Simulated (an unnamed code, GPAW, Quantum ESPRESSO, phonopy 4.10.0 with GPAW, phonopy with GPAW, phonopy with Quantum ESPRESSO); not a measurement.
# CsVS3 (Pm-3m): zone-centre modes from displaced atoms, part 2 of 2

Wanted: relaxed cell and Γ modes of CsVS3 (Pm-3m), from more than one program.

Quantum ESPRESSO 7.5; DFT LDA, scalar-relativistic, plane waves, PseudoDojo norm-conserving pseudopotentials (first level; the others are named where they enter).

So far. Step 4 (Forces on displaced atoms, Quantum ESPRESSO LDA (own …): The largest force components lie between 0.016 and 0.096 eV/Å. Step 5 (Force constants by phonopy, Quantum ESPRESSO LDA (own …): The lowest optical mode at Γ lies at 45 cm⁻¹.

The structure was built from a prototype and need not be the compound's stable phase.

## Step 7: Forces on displaced atoms, GPAW LDA (own cell)

Level of this step: DFT LDA, scalar-relativistic, plane waves, GPAW PAW setups (GPAW).

Contents of forces.py:

```python
import os
import numpy as np
from ase.io import read, write
from gpaw import GPAW, PW, FermiDirac
from glob import glob
from ase.parallel import parprint, world

def calculator(label):
    return GPAW(mode=PW(500), xc='LDA', kpts={'size': (8, 8, 8), 'gamma': True}, occupations=FermiDirac(0.1),
                convergence={'forces': 1e-4, 'density': 1e-7}, maxiter=200, txt=label + '.txt')

forces = []
for name in sorted(glob('POSCAR-*')):
    atoms = read(name, format='vasp')
    atoms.calc = calculator(name.replace('POSCAR', 'disp'))
    forces.append(atoms.get_forces())
    parprint(name, 'energy', round(atoms.get_potential_energy(), 6), 'eV  largest force', round(float(abs(forces[-1]).max()), 5), 'eV/A', flush=True)
if world.rank == 0:
    np.save('forces.npy', np.array(forces))
```

Contents of POSCAR:

```
Cs V  S 
 1.0000000000000000
     4.6556047999999981    0.0000000000000000    0.0000000000000000
     0.0000000000000000    4.6556047999999981    0.0000000000000000
     0.0000000000000000    0.0000000000000000    4.6556047999999981
 Cs  V   S  
   1   1   3
Direct
  0.0000000000000000  0.0000000000000000  0.0000000000000000
  0.5000000000000000  0.5000000000000000  0.5000000000000000
  0.5000000000000000  0.5000000000000000  0.0000000000000000
  0.5000000000000000  0.0000000000000000  0.5000000000000000
  0.0000000000000000  0.5000000000000000  0.5000000000000000
```

Contents of displace.py:

```python
import phonopy
from phonopy.interface.calculator import read_crystal_structure, write_supercells_with_displacements

cell, info = read_crystal_structure('POSCAR', interface_mode='vasp')
ph = phonopy.Phonopy(cell, supercell_matrix=[1, 1, 1], primitive_matrix='P')
ph.generate_displacements(distance=0.02)
write_supercells_with_displacements('vasp', ph.supercell, ph.supercells_with_displacements)
ph.save('phonopy_disp.yaml')
print(len(ph.supercells_with_displacements), 'displaced supercells of', len(ph.supercell), 'atoms')
```

Run with:

```sh
$ python displace.py
$ mpirun -n 4 gpaw python forces.py
```

The program printed:

```text
POSCAR-001 energy -28.533137 eV  largest force 0.08764 eV/A
POSCAR-002 energy -28.533963 eV  largest force 0.01258 eV/A
POSCAR-003 energy -28.532984 eV  largest force 0.09036 eV/A
```

Numbers from this step:

```yaml
net_force_left_over_by_displaced_cell: 0, 0, 0 eV/Å
```

The largest force components lie between 0.013 and 0.090 eV/Å.

## Step 8: Force constants by phonopy, GPAW LDA (own cell)

Contents of phonons.py:

```python
import numpy as np
import phonopy

ph = phonopy.load('phonopy_disp.yaml', produce_fc=False, is_nac=False)
f = np.load('forces.npy')
ph.forces = f - f.mean(axis=1, keepdims=True)
ph.produce_force_constants()
ph.symmetrize_force_constants()
ph.run_qpoints([[0, 0, 0]])
print('THz', np.round(ph.qpoints.frequencies[0], 3))
ph.set_irreps([0, 0, 0], degeneracy_tolerance=0.05)
ph.show_irreps()
```

Run with:

```sh
$ python phonons.py
```

The program printed:

```text
THz [-0.796 -0.796 -0.796 -0.    -0.     0.     4.031  4.031  4.031  5.206
  5.206  5.206  8.464  8.464  8.464]

-------------------------------
  Irreducible representations
-------------------------------
q-point: [0. 0. 0.]
Point group: m-3m
Point group at q-point: m-3m

Original rotation matrices:

     1         2         3         4         5         6
 --------  --------  --------  --------  --------  --------
  1  0  0  -1  0  0   0 -1  0   0  1  0  -1  0  0   1  0  0
  0  1  0   0 -1  0   1  0  0  -1  0  0   0 -1  0   0  1  0
  0  0  1   0  0 -1   0  0  1   0  0 -1   0  0  1   0  0 -1

     7         8         9        10        11        12
 --------  --------  --------  --------  --------  --------
  0  1  0   0 -1  0   1  0  0  -1  0  0   0 -1  0   0  1  0
 -1  0  0   1  0  0   0 -1  0   0  1  0  -1  0  0   1  0  0
  0  0  1   0  0 -1   0  0 -1   0  0  1   0  0 -1   0  0  1

    13        14        15        16        17        18
 --------  --------  --------  --------  --------  --------
 -1  0  0   1  0  0   0  1  0   0 -1  0   0  0  1   0  0 -1
  0  1  0   0 -1  0   1  0  0  -1  0  0   1  0  0  -1  0  0
  0  0 -1   0  0  1   0  0 -1   0  0  1   0  1  0   0 -1  0

    19        20        21        22        23        24
 --------  --------  --------  --------  --------  --------
  0  0  1   0  0 -1   0  0  1   0  0 -1   0  0  1   0  0 -1
  0 -1  0   0  1  0  -1  0  0   1  0  0   0  1  0   0 -1  0
  1  0  0  -1  0  0   0 -1  0   0  1  0  -1  0  0   1  0  0

    25        26        27        28        29        30
 --------  --------  --------  --------  --------  --------
  0  0 -1   0  0  1   0  0 -1   0  0  1   0  0 -1   0  0  1
  1  0  0  -1  0  0   0 -1  0   0  1  0  -1  0  0   1  0  0
  0 -1  0   0  1  0  -1  0  0   1  0  0   0  1  0   0 -1  0

    31        32        33        34        35        36
 --------  --------  --------  --------  --------  --------
  0  0 -1   0  0  1   0  1  0   0 -1  0   1  0  0  -1  0  0
[...]
37        38        39        40        41        42
 --------  --------  --------  --------  --------  --------
[...]
43        44        45        46        47        48
 --------  --------  --------  --------  --------  --------
[...]
Transformation matrix:

 1.000  0.000  0.000
 0.000  1.000  0.000
 0.000  0.000  1.000

Rotation matrices after transformation matrix:

     E         i        C4        S4       C4^2       sgh
 --------  --------  --------  --------  --------  --------
[...]
C4        S4       C4^2       sgh       C2        sgd
 --------  --------  --------  --------  --------  --------
[...]
C4^2       sgh       C2        sgd       C3        S6
 --------  --------  --------  --------  --------  --------
[...]
C2        sgd       C3        S6        C4        S4
 --------  --------  --------  --------  --------  --------
[...]
C3        S6        C2        sgd       C3        S6
 --------  --------  --------  --------  --------  --------
[...]
C4        S4        C3        S6        C4        S4
 --------  --------  --------  --------  --------  --------
[...]
0  1  0   0 -1  0   0  0  1   0  0 -1   0  0  1   0  0 -1
  1  0  0  -1  0  0   1  0  0  -1  0  0   0 -1  0   0  1  0

    C3        S6        C2        sgd       C3        S6
 --------  --------  --------  --------  --------  --------
  0 -1  0   0  1  0  -1  0  0   1  0  0   0 -1  0   0  1  0
  0  0  1   0  0 -1   0  0  1   0  0 -1   0  0 -1   0  0  1
 -1  0  0   1  0  0   0  1  0   0 -1  0   1  0  0  -1  0  0

    C2        sgd       C3        S6        C4        S4
 --------  --------  --------  --------  --------  --------
 -1  0  0   1  0  0   0  1  0   0 -1  0   1  0  0  -1  0  0
  0  0 -1   0  0  1   0  0 -1   0  0  1   0  0 -1   0  0  1
  0 -1  0   0  1  0  -1  0  0   1  0  0   0  1  0   0 -1  0

Character table:

  1 (  -0.796): T1u
    ( 3,   0.0) ( 3, 180.0) ( 1,   0.0) ( 1, 180.0) ( 1, 180.0) ( 1,   0.0)
    ( 1,   0.0) ( 1, 180.0) ( 1, 180.0) ( 1,   0.0) ( 1, 180.0) ( 1,   0.0)
    ( 1, 180.0) ( 1,   0.0) ( 1, 180.0) ( 1,   0.0) ( 0,   0.0) ( 0,   0.0)
    ( 1, 180.0) ( 1,   0.0) ( 0,   0.0) ( 0,   0.0) ( 1,   0.0) ( 1, 180.0)
    ( 0,   0.0) ( 0,   0.0) ( 1, 180.0) ( 1,   0.0) ( 0,   0.0) ( 0,   0.0)
    ( 1,   0.0) ( 1, 180.0) ( 0,   0.0) ( 0,   0.0) ( 1,   0.0) ( 1, 180.0)
    ( 0,   0.0) ( 0,   0.0) ( 1, 180.0) ( 1,   0.0) ( 0,   0.0) ( 0,   0.0)
    ( 1, 180.0) ( 1,   0.0) ( 0,   0.0) ( 0,   0.0) ( 1,   0.0) ( 1, 180.0)

  4 (  -0.000): T1u
    ( 3,   0.0) ( 3, 180.0) ( 1,   0.0) ( 1, 180.0) ( 1, 180.0) ( 1,   0.0)
    ( 1,   0.0) ( 1, 180.0) ( 1, 180.0) ( 1,   0.0) ( 1, 180.0) ( 1,   0.0)
    ( 1, 180.0) ( 1,   0.0) ( 1, 180.0) ( 1,   0.0) ( 0,   0.0) ( 0,   0.0)
    ( 1, 180.0) ( 1,   0.0) ( 0,   0.0) ( 0,   0.0) ( 1,   0.0) ( 1, 180.0)
    ( 0,   0.0) ( 0,   0.0) ( 1, 180.0) ( 1,   0.0) ( 0,   0.0) ( 0,   0.0)
    ( 1,   0.0) ( 1, 180.0) ( 0,   0.0) ( 0,   0.0) ( 1,   0.0) ( 1, 180.0)
    ( 0,   0.0) ( 0,   0.0) ( 1, 180.0) ( 1,   0.0) ( 0,   0.0) ( 0,   0.0)
    ( 1, 180.0) ( 1,   0.0) ( 0,   0.0) ( 0,   0.0) ( 1,   0.0) ( 1, 180.0)

  7 (   4.031): T1u
[...]
10 (   5.206): T2u
[...]
13 (   8.464): T1u
    ( 3,   0.0) ( 3, 180.0) ( 1,   0.0) ( 1, 180.0) ( 1, 180.0) ( 1,   0.0)
    ( 1,   0.0) ( 1, 180.0) ( 1, 180.0) ( 1,   0.0) ( 1, 180.0) ( 1,   0.0)
    ( 1, 180.0) ( 1,   0.0) ( 1, 180.0) ( 1,   0.0) ( 0,   0.0) ( 0,   0.0)
    ( 1, 180.0) ( 1,   0.0) ( 0,   0.0) ( 0,   0.0) ( 1,   0.0) ( 1, 180.0)
    ( 0,   0.0) ( 0,   0.0) ( 1, 180.0) ( 1,   0.0) ( 0,   0.0) ( 0,   0.0)
    ( 1,   0.0) ( 1, 180.0) ( 0,   0.0) ( 0,   0.0) ( 1,   0.0) ( 1, 180.0)
    ( 0,   0.0) ( 0,   0.0) ( 1, 180.0) ( 1,   0.0) ( 0,   0.0) ( 0,   0.0)
    ( 1, 180.0) ( 1,   0.0) ( 0,   0.0) ( 0,   0.0) ( 1,   0.0) ( 1, 180.0)
```

Worked out from the results:

```
highest optical zone-centre mode (no LO-TO term) : 282.3 cm⁻¹
lowest optical zone-centre mode                  : -26.54 cm⁻¹
```

No LO-TO term; unit eigenvectors of the mass-weighted matrix. The modes at Γ (shares of kinetic energy by element, %) (negative means imaginary):

```csv
mode,frequency (cm⁻¹),symmetry,Cs %,V %,S %
1,-26.5,T1u,4,79,16
2,-26.5,T1u,4,79,16
3,-26.5,T1u,4,79,16
4,0.0,T1u,47,18,34
5,0.0,T1u,47,18,34
6,0.0,T1u,47,18,34
7,134.5,T1u,48,2,50
8,134.5,T1u,48,2,50
9,134.5,T1u,48,2,50
10,173.7,T2u,0,0,100
11,173.7,T2u,0,0,100
12,173.7,T2u,0,0,100
13,282.3,T1u,0,0,99
14,282.3,T1u,0,0,99
15,282.3,T1u,0,0,99
```

Displacements in mode 1 (-26.5 cm⁻¹), the largest set to 1:
```
Cs1 -0.01 -0.03 -0.15
V2   0.05  0.18  1.00
S3  -0.02 -0.07 -0.26
S4  -0.02 -0.05 -0.36
S5  -0.01 -0.07 -0.36
```

Displacements in mode 7 (134.5 cm⁻¹), the largest set to 1:
```
Cs1 -0.16  0.72  0.46
V2   0.05 -0.25 -0.16
S3   0.17 -0.79 -0.65
S4   0.17 -1.00 -0.51
S5   0.22 -0.79 -0.51
```

The highest optical mode goes from 287 cm⁻¹ in the first level to 282 cm⁻¹, in a cell 0.5 % larger, which alone would push it that way. An imaginary mode of 27i cm⁻¹ appears.

## Step 9: The two compared: Quantum ESPRESSO LDA PseudoDojo 76 (own cell) and GPAW LDA 500 (own cell)

Both runs label their modes, so like is set beside like.

Worked out from the results:

| Quantity | Value |
| --- | --- |
| root-mean-square difference | 35.71 cm⁻¹ |
| largest difference | 71.28 cm⁻¹ |

Optical modes, paired by symmetry label. Frequencies side by side, by row:

```csv
q (reciprocal lattice),mode,Quantum ESPRESSO LDA PseudoDojo 76 (own cell) (cm⁻¹),GPAW LDA 500 (own cell) (cm⁻¹)
0 0 0,4,44.74,-26.54
0 0 0,5,44.74,-26.54
0 0 0,6,44.74,-26.54
0 0 0,7,135.3,134.5
0 0 0,8,135.3,134.5
0 0 0,9,135.3,134.5
0 0 0,10,173.3,173.7
0 0 0,11,173.3,173.7
0 0 0,12,173.3,173.7
0 0 0,13,286.6,282.3
0 0 0,14,286.6,282.3
0 0 0,15,286.6,282.3
```

The largest difference on the solved modes is 71.3 cm⁻¹, 25 % of the first level's highest frequency, on a mode that goes from 45 to 27i cm⁻¹.

## Step 10: All levels side by side

Results are set side by side.

Optical modes at the zone centre, no LO-TO term. Levels:

```csv
level,volume (Å³/atom),highest (cm⁻¹),median (cm⁻¹),lowest optical (cm⁻¹),imaginary modes
Quantum ESPRESSO LDA PseudoDojo 76 (own cell),20.09,286.6,154.3,44.7,0
GPAW LDA 500 (own cell),20.18,282.3,154.1,-26.5,3
```

The highest mode spans 282.3 to 286.6 cm⁻¹ over the rows.

## Step 11: What came out

```yaml
space_group_after_relaxation: Pm-3m
highest_and_lowest_optical_mode_quantum_espresso_lda_pseudodojo_76_own_cell: 287 and 45 cm⁻¹
highest_and_lowest_optical_mode_gpaw_lda_500_own_cell: 282 and -26 cm⁻¹
highest_optical_zone_centre_mode_no_lo_to_term_first_level: 286.6 cm⁻¹
```

With Quantum ESPRESSO LDA the optical modes of CsVS3 at the zone centre run from 45 to 287 cm⁻¹, so it is stable at Γ. Each in its own relaxed cell, GPAW LDA 500 misses Quantum ESPRESSO LDA PseudoDojo 76 by 12 % of its highest frequency (root mean square). Imaginary modes count as negative numbers here; near zero a small change of the force constants moves a frequency far, so these shares overstate differences in soft modes and another measure could rank the levels otherwise. Only GPAW LDA 500 (own cell) has imaginary modes at the zone centre. These are harmonic frequencies at zero temperature: anharmonic shifts and linewidths and thermal expansion are left out. Spin-orbit coupling is left out, which can matter for the heavy elements here. In a metal the frequencies hang on the k mesh and the smearing, most of all near Kohn anomalies. The runs are without spin polarisation, although the cell has an odd electron count or an open d or f shell, so a magnetic state was not tested. The unnamed code's run uses PAW files made for PBE under another functional. The structure is a hypothetical one, built on a prototype. The electrons are smeared by 0.1 eV in the forces, which acts like an electron temperature; in a metal or semimetal, modes can move by several per cent with it and with the k mesh.

[Host names and launcher messages were left out of these logs when they were recorded.]

[Logs are printed without paths, hosts, clocks, repeated set-up lines and the standing remarks that a program may print on its own settings, such as how far it seeks lower states.]

[Hosts, paths, dates, database ids (printed as entryN), source tags and the programs' standing remarks are cut or masked in the printed files.]
